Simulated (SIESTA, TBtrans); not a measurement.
## 7 layers of LiF(001) between Fe (100) leads (relaxed at zero bias, lead layers held): electron transport

Aim: how much does the transmission of 7 layers of LiF(001) between Fe (100) leads (relaxed at zero bias, lead layers held) hang on the level of theory, and what does each level cost? The current runs along the third cell vector; the first and last atoms are layers of the leads.

Main program and level: SIESTA 5.4.2 and TBtrans 5.4.2; PBE, numerical atomic orbitals (DZP), PseudoDojo norm-conserving files converted to PSML; other levels are named step by step, in the first sound run; inputs show where later runs differ.

Report form: the programs' logs are mostly left out.

### 1. Set-up

The cell holds 31 atoms: 17 Fe, 7 F and 7 Li. Cell: a = 2.866 Å, b = 2.866 Å, c = 39.668 Å, α = 90.0°, β = 90.0°, γ = 90.0°. Regions: left electrode layer, 6 atoms (6 Fe); scattering region, 19 atoms (5 Fe, 7 F and 7 Li); right electrode layer, 6 atoms (6 Fe). The structure's axis is c.

### 2. Relaxation with the leads held

Contact distances set the coupling to the leads, so they are relaxed before any transport step; the lead layers are held so that they stay copies of the electrode cell.

RELAX.fdf

```
SystemLabel RELAX
NumberOfAtoms 31
NumberOfSpecies 3
%block ChemicalSpeciesLabel
  1 26 Fe
  2 9 F
  3 3 Li
%endblock ChemicalSpeciesLabel
LatticeConstant 1.0 Ang
%block LatticeVectors
  2.866000 0.000000 0.000000
  0.000000 2.866000 0.000000
  0.000000 0.000000 39.668000
%endblock LatticeVectors
AtomicCoordinatesFormat Ang
%block AtomicCoordinatesAndAtomicSpecies
  0.000000 0.000000 0.716500 1
  1.433000 1.433000 2.149500 1
  0.000000 0.000000 3.582500 1
  1.433000 1.433000 5.015500 1
  0.000000 0.000000 6.448500 1
  1.433000 1.433000 7.881500 1
  0.000000 0.000000 9.314500 1
  1.433000 1.433000 10.747500 1
  1.433000 1.433000 12.997500 2
  0.000000 0.000000 12.997500 3
  0.000000 0.000000 15.037500 2
  1.433000 1.433000 15.037500 3
  1.433000 1.433000 17.077500 2
  0.000000 0.000000 17.077500 3
  0.000000 0.000000 19.117500 2
  1.433000 1.433000 19.117500 3
  1.433000 1.433000 21.157500 2
  0.000000 0.000000 21.157500 3
  0.000000 0.000000 23.197500 2
  1.433000 1.433000 23.197500 3
  1.433000 1.433000 25.237500 2
  0.000000 0.000000 25.237500 3
  1.433000 1.433000 27.487500 1
  0.000000 0.000000 28.920500 1
  1.433000 1.433000 30.353500 1
  0.000000 0.000000 31.786500 1
  1.433000 1.433000 33.219500 1
  0.000000 0.000000 34.652500 1
  1.433000 1.433000 36.085500 1
  0.000000 0.000000 37.518500 1
  1.433000 1.433000 38.951500 1
%endblock AtomicCoordinatesAndAtomicSpecies
%block DM.InitSpin
  1 2.60
  2 2.60
  3 2.60
  4 2.60
  5 2.60
  6 2.60
  7 2.60
  8 2.60
  23 2.60
  24 2.60
  25 2.60
  26 2.60
  27 2.60
  28 2.60
  29 2.60
  30 2.60
  31 2.60
%endblock DM.InitSpin
XC.Functional GGA
XC.Authors PBE
PAO.BasisSize DZP
PAO.EnergyShift 0.01 Ry
PAO.SplitNorm 0.15
Mesh.Cutoff 200 Ry
ElectronicTemperature 1200 K
Spin polarized
MaxSCFIterations 100
SCF.MustConverge false
SCF.DM.Tolerance 0.001
SCF.H.Tolerance 0.01 eV
SCF.Mixer.Method Pulay
SCF.Mixer.Weight 0.1
SCF.Mixer.History 8
WriteMullikenPop 1
PAO.Polarization.NonPerturbative true
%block kgrid.MonkhorstPack
  4 0 0 0.0
  0 4 0 0.0
  0 0 1 0.0
%endblock kgrid.MonkhorstPack
Diag.ParallelOverK true
MD.TypeOfRun Broyden
MD.Steps 14
MD.MaxForceTol 0.1 eV/Ang
MD.MaxDispl 0.15 Ang
Geometry.Must.Converge false
WriteForces true
WriteMDXmol true
%block Geometry.Constraints
  atom [1 -- 6]
  atom [26 -- 31]
%endblock Geometry.Constraints
```

Command:

```bash
> OMP_NUM_THREADS=1 mpirun -n 4 siesta RELAX.fdf > relax.out
```

Wall time 32 min (4 MPI ranks of Arm Neoverse V2, shared host); peak memory 1.3 GiB.

Relaxation path:

| step | energy less that of the first step (eV) |
| --- | --- |
| 1 | 0.0000 |
| 2 | -0.0377 |
| 3 | -0.0894 |
| 4 | -0.0971 |
| 5 | -0.1002 |
| 6 | -0.1036 |
| 7 | -0.1026 |
| 8 | -0.1032 |
| 9 | -0.1034 |
| 10 | -0.1017 |
| 11 | -0.1008 |
| 12 | -0.1011 |
| 13 | -0.1024 |
| 14 | -0.1025 |

The atoms that moved most (Å):

| atom | dx | dy | dz | length |
| --- | --- | --- | --- | --- |
| Fe23 | 0.000 | 0.000 | 0.111 | 0.111 |
| Fe8 | 0.000 | 0.000 | -0.097 | 0.097 |
| Fe25 | 0.000 | 0.000 | 0.033 | 0.033 |
| Li10 | 0.000 | 0.000 | -0.032 | 0.032 |
| Li22 | 0.000 | 0.000 | 0.032 | 0.032 |
| Fe24 | 0.000 | 0.000 | 0.027 | 0.027 |
| Li12 | 0.000 | 0.000 | 0.015 | 0.015 |
| Li20 | 0.000 | 0.000 | -0.014 | 0.014 |

The relaxed structure:

```cif
data_structure
_symmetry_space_group_name_H-M 'P 1'
_symmetry_Int_Tables_number 1
_cell_length_a 2.8660
_cell_length_b 2.8660
_cell_length_c 39.6680
_cell_angle_alpha 90.000
_cell_angle_beta 90.000
_cell_angle_gamma 90.000
_cell_volume 325.83
loop_
_atom_site_label
_atom_site_type_symbol
_atom_site_fract_x
_atom_site_fract_y
_atom_site_fract_z
_atom_site_occupancy
Fe1 Fe 0.00000 0.00000 0.01806 1
Fe2 Fe 0.50000 0.50000 0.05419 1
Fe3 Fe 0.00000 0.00000 0.09031 1
Fe4 Fe 0.50000 0.50000 0.12644 1
Fe5 Fe 0.00000 0.00000 0.16256 1
Fe6 Fe 0.50000 0.50000 0.19869 1
Fe7 Fe 0.00000 0.00000 0.23446 1
Fe8 Fe 0.50000 0.50000 0.26849 1
F9 F 0.50000 0.50000 0.32779 1
Li10 Li 0.00000 0.00000 0.32685 1
F11 F 0.00000 0.00000 0.37926 1
Li12 Li 0.50000 0.50000 0.37946 1
F13 F 0.50000 0.50000 0.43063 1
Li14 Li 0.00000 0.00000 0.43060 1
F15 F 0.00000 0.00000 0.48193 1
Li16 Li 0.50000 0.50000 0.48195 1
F17 F 0.50000 0.50000 0.53323 1
Li18 Li 0.00000 0.00000 0.53330 1
F19 F 0.00000 0.00000 0.58457 1
Li20 Li 0.50000 0.50000 0.58444 1
F21 F 0.50000 0.50000 0.63612 1
Li22 Li 0.00000 0.00000 0.63702 1
Fe23 Fe 0.50000 0.50000 0.69573 1
Fe24 Fe 0.00000 0.00000 0.72974 1
Fe25 Fe 0.50000 0.50000 0.76601 1
Fe26 Fe 0.00000 0.00000 0.80131 1
Fe27 Fe 0.50000 0.50000 0.83744 1
Fe28 Fe 0.00000 0.00000 0.87356 1
Fe29 Fe 0.50000 0.50000 0.90969 1
Fe30 Fe 0.00000 0.00000 0.94581 1
Fe31 Fe 0.50000 0.50000 0.98194 1
```

Numbers from this step:

```
free energy                            : -64051.5379 eV
Fermi energy                           : -5.366 eV
orbitals                               : 456
largest force component on a free atom : 0.09815 eV/Å
geometry steps                         : 15
```

Mulliken moment by element, in μB:

| element | atoms | mean | spread (r.m.s.) | least | largest |
| --- | --- | --- | --- | --- | --- |
| Fe | 17 | 2.42 | 0.24 | 2.27 | 3.05 |
| F | 7 | 0.01 | 0.01 | 0.00 | 0.02 |
| Li | 7 | -0.01 | 0.02 | -0.04 | 0.01 |

The atoms farthest from the mean of their element:

| atom | x, y, z (Å) | Mulliken moment (μB) |
| --- | --- | --- |
| Fe8 | 1.43, 1.43, 10.65 | 3.05 |
| Fe23 | 1.43, 1.43, 27.60 | 3.05 |
| Fe26 | 0.00, 0.00, 31.79 | 2.27 |
| Fe28 | 0.00, 0.00, 34.65 | 2.30 |
| Fe3 | 0.00, 0.00, 3.58 | 2.30 |
| Fe1 | 0.00, 0.00, 0.72 | 2.31 |
| Fe5 | 0.00, 0.00, 6.45 | 2.31 |
| Fe30 | 0.00, 0.00, 37.52 | 2.31 |

The path lists 14 of the run's 15 geometries; the energy of the last one is missing from the table. From the first geometry to the last the energy changes by -0.102 eV.

### 3. Bulk run of the lead

This step: PBE, numerical atomic orbitals (DZP), PseudoDojo norm-conserving files converted to PSML; periodic bulk run (SIESTA 5.4.2).

System of this step: principal layer of the lead. The cell holds 6 atoms: 6 Fe. Cell: a = 2.866 Å, b = 2.866 Å, c = 8.598 Å, α = 90.0°, β = 90.0°, γ = 90.0°. The structure's axis is c.

First the electrode alone: a periodic run of one principal layer, saved for the self-energies. Its Fermi level is the reference for all that follows.

ELEC.fdf

```
SystemLabel ELEC
NumberOfAtoms 6
NumberOfSpecies 3
%block ChemicalSpeciesLabel
  1 26 Fe
  2 9 F
  3 3 Li
%endblock ChemicalSpeciesLabel
LatticeConstant 1.0 Ang
%block LatticeVectors
  2.866000 0.000000 0.000000
  0.000000 2.866000 0.000000
  0.000000 0.000000 8.598000
%endblock LatticeVectors
AtomicCoordinatesFormat Ang
%block AtomicCoordinatesAndAtomicSpecies
  0.000000 0.000000 0.716500 1
  1.433000 1.433000 2.149500 1
  0.000000 0.000000 3.582500 1
  1.433000 1.433000 5.015500 1
  0.000000 0.000000 6.448500 1
  1.433000 1.433000 7.881500 1
%endblock AtomicCoordinatesAndAtomicSpecies
%block DM.InitSpin
  1 2.60
  2 2.60
  3 2.60
  4 2.60
  5 2.60
  6 2.60
%endblock DM.InitSpin
XC.Functional GGA
XC.Authors PBE
PAO.BasisSize DZP
PAO.EnergyShift 0.01 Ry
PAO.SplitNorm 0.15
Mesh.Cutoff 300 Ry
ElectronicTemperature 300 K
Spin polarized
MaxSCFIterations 200
SCF.MustConverge true
SCF.DM.Tolerance 0.0001
SCF.H.Tolerance 0.001 eV
SCF.Mixer.Method Pulay
SCF.Mixer.Weight 0.05
SCF.Mixer.History 10
WriteMullikenPop 1
PAO.Polarization.NonPerturbative true
%block kgrid.MonkhorstPack
  10 0 0 0.0
  0 10 0 0.0
  0 0 12 0.0
%endblock kgrid.MonkhorstPack
Diag.ParallelOverK true
TS.HS.Save true
TS.DE.Save true
```

Command:

```bash
> OMP_NUM_THREADS=1 mpirun -n 4 siesta ELEC.fdf > periodic.lead.out
```

Elapsed: 51 s, on 4 MPI ranks; peak memory 0.77 GiB.

This step gave:

| Item | Value |
| --- | --- |
| free energy | -20457.8664 eV |
| Fermi energy | -4.718 eV |
| orbitals | 114 |
| largest coupling past the next principal layer | 0 eV |

Mulliken moment by atom:

| atom | Mulliken moment (μB) |
| --- | --- |
| Fe1 | 2.31 |
| Fe2 | 2.31 |
| Fe3 | 2.31 |
| Fe4 | 2.31 |
| Fe5 | 2.31 |
| Fe6 | 2.31 |

SIESTA lists orbital radii in bohr. The longest on the lead's atoms, 6.58 bohr, is 3.48 Å, so two such orbitals overlap up to 6.96 Å; the nearest atoms of layers two apart are 10.23 Å apart. The projectors of the pseudopotentials let the Hamiltonian reach a little farther than the overlap.

The open system couples each principal layer to its neighbours alone. The stored Hamiltonian has no element past the next layer.

### 4. Self-consistent junction, 0 V, case PBE, DZP, periodic

This step: PBE, numerical atomic orbitals (DZP), PseudoDojo norm-conserving files converted to PSML; periodic run of the junction (SIESTA 5.4.2).

System of this step: 7 layers of LiF(001) between Fe (100) leads as built, then relaxed. The cell holds 31 atoms: 17 Fe, 7 F and 7 Li. Cell: a = 2.866 Å, b = 2.866 Å, c = 39.668 Å, α = 90.0°, β = 90.0°, γ = 90.0°. Regions: left electrode layer, 6 atoms (6 Fe); scattering region, 19 atoms (5 Fe, 7 F and 7 Li); right electrode layer, 6 atoms (6 Fe). The structure's axis is c.

The junction runs as a periodic cell, and its Hamiltonian is saved for the transmission.

DEV.fdf

```
SystemLabel DEV
NumberOfAtoms 31
NumberOfSpecies 3
%block ChemicalSpeciesLabel
  1 26 Fe
  2 9 F
  3 3 Li
%endblock ChemicalSpeciesLabel
LatticeConstant 1.0 Ang
%block LatticeVectors
  2.866000 0.000000 0.000000
  0.000000 2.866000 0.000000
  0.000000 0.000000 39.668000
%endblock LatticeVectors
AtomicCoordinatesFormat Ang
%block AtomicCoordinatesAndAtomicSpecies
  0.000000 0.000000 0.716500 1
  1.433000 1.433000 2.149500 1
  0.000000 0.000000 3.582500 1
  1.433000 1.433000 5.015500 1
  0.000000 0.000000 6.448500 1
  1.433000 1.433000 7.881500 1
  -0.000000 0.000001 9.300675 1
  1.432999 1.433000 10.650423 1
  1.433000 1.433000 13.002633 2
  0.000000 0.000000 12.965609 3
  -0.000000 0.000000 15.044672 2
  1.433000 1.433000 15.052589 3
  1.433000 1.433000 17.082350 2
  -0.000000 0.000000 17.081045 3
  -0.000000 -0.000000 19.117255 2
  1.433000 1.433000 19.118015 3
  1.433000 1.433000 21.152049 2
  0.000000 0.000000 21.154793 3
  -0.000000 -0.000000 23.188887 2
  1.433000 1.433000 23.183430 3
  1.433000 1.433000 25.233609 2
  -0.000000 0.000000 25.269208 3
  1.433000 1.433000 27.598306 1
  -0.000011 0.000000 28.947228 1
  1.433000 1.433000 30.386235 1
  0.000000 0.000000 31.786500 1
  1.433000 1.433000 33.219500 1
  0.000000 0.000000 34.652500 1
  1.433000 1.433000 36.085500 1
  0.000000 0.000000 37.518500 1
  1.433000 1.433000 38.951500 1
%endblock AtomicCoordinatesAndAtomicSpecies
%block DM.InitSpin
  1 2.60
  2 2.60
  3 2.60
  4 2.60
  5 2.60
  6 2.60
  7 2.60
  8 2.60
  23 2.60
  24 2.60
  25 2.60
  26 2.60
  27 2.60
  28 2.60
  29 2.60
  30 2.60
  31 2.60
%endblock DM.InitSpin
XC.Functional GGA
XC.Authors PBE
PAO.BasisSize DZP
PAO.EnergyShift 0.01 Ry
PAO.SplitNorm 0.15
Mesh.Cutoff 300 Ry
ElectronicTemperature 300 K
Spin polarized
MaxSCFIterations 200
SCF.MustConverge true
SCF.DM.Tolerance 0.0001
SCF.H.Tolerance 0.001 eV
SCF.Mixer.Method Pulay
SCF.Mixer.Weight 0.05
SCF.Mixer.History 10
WriteMullikenPop 1
PAO.Polarization.NonPerturbative true
%block kgrid.MonkhorstPack
  10 0 0 0.0
  0 10 0 0.0
  0 0 2 0.0
%endblock kgrid.MonkhorstPack
%block TS.Elecs
  Left
  Right
%endblock TS.Elecs
%block TS.Elec.Left
  HS ELEC.TSHS
  DM-init bulk
  chemical-potential Left
  semi-inf-direction -A3
  electrode-position 1
  bulk true
  Eta 0.0001 eV
  Out-of-core false
  tbt.Out-of-core false
%endblock TS.Elec.Left
%block TS.Elec.Right
  HS ELEC.TSHS
  DM-init bulk
  chemical-potential Right
  semi-inf-direction +A3
  electrode-position end -1
  bulk true
  Eta 0.0001 eV
  Out-of-core false
  tbt.Out-of-core false
%endblock TS.Elec.Right
%block TS.ChemPots
  Left
  Right
%endblock TS.ChemPots
%block TS.ChemPot.Left
  mu V/2
  contour.eq
    begin
      C-Left
      T-Left
    end
%endblock TS.ChemPot.Left
%block TS.Contour.C-Left
  part circle
  from -110.0 eV + V/2 to -10 kT + V/2
  points 40
  method g-legendre
%endblock TS.Contour.C-Left
%block TS.Contour.T-Left
  part tail
  from prev to inf
  points 10
  method g-fermi
%endblock TS.Contour.T-Left
%block TS.ChemPot.Right
  mu -V/2
  contour.eq
    begin
      C-Right
      T-Right
    end
%endblock TS.ChemPot.Right
%block TS.Contour.C-Right
  part circle
  from -110.0 eV - V/2 to -10 kT - V/2
  points 40
  method g-legendre
%endblock TS.Contour.C-Right
%block TS.Contour.T-Right
  part tail
  from prev to inf
  points 10
  method g-fermi
%endblock TS.Contour.T-Right
TS.Elecs.Neglect.Principal true
TS.Contours.Eq.Pole 2.5 eV
%block TS.Contours.nEq
  neq
%endblock TS.Contours.nEq
%block TS.Contour.nEq.neq
  part line
  from -|V|/2 - 5 kT to |V|/2 + 5 kT
  delta 0.02 eV
  method mid-rule
%endblock TS.Contour.nEq.neq
Diag.ParallelOverK true
SaveElectrostaticPotential true
DM.UseSaveDM true
SolutionMethod diagon
TS.HS.Save true
```

Command:

```bash
> OMP_NUM_THREADS=1 mpirun -n 4 siesta DEV.fdf > periodic.scf0.out
```

Elapsed: 18 min, on 4 MPI ranks; peak memory 1.3 GiB.

Numbers from this step:

| Property | Result |
| --- | --- |
| free energy | -64051.7678 eV |
| Fermi energy | -5.431 eV |
| orbitals | 456 |

Mulliken moment by element, in μB:

| element | atoms | mean | spread (r.m.s.) | least | largest |
| --- | --- | --- | --- | --- | --- |
| Fe | 17 | 2.46 | 0.24 | 2.31 | 3.11 |
| F | 7 | 0.01 | 0.01 | 0.00 | 0.02 |
| Li | 7 | -0.01 | 0.02 | -0.04 | 0.01 |

The atoms farthest from the mean of their element:

| atom | x, y, z (Å) | Mulliken moment (μB) |
| --- | --- | --- |
| Fe8 | 1.43, 1.43, 10.65 | 3.11 |
| Fe23 | 1.43, 1.43, 27.60 | 3.11 |
| Fe31 | 1.43, 1.43, 38.95 | 2.31 |
| Fe1 | 0.00, 0.00, 0.72 | 2.32 |
| Fe30 | 0.00, 0.00, 37.52 | 2.32 |
| Fe2 | 1.43, 1.43, 2.15 | 2.33 |
| Fe29 | 1.43, 1.43, 36.09 | 2.33 |
| Fe28 | 0.00, 0.00, 34.65 | 2.34 |

This run is periodic; the leads' self-energies come in only at the next step.

(Continued in part 2 of 3.)

[Logs are printed without paths, hosts, clocks, repeated set-up lines and the standing remarks that a program may print on its own settings, such as how far it seeks lower states.]

[Hosts, paths, dates, database ids (printed as entryN), source tags and the programs' standing remarks are cut or masked in the printed files.]
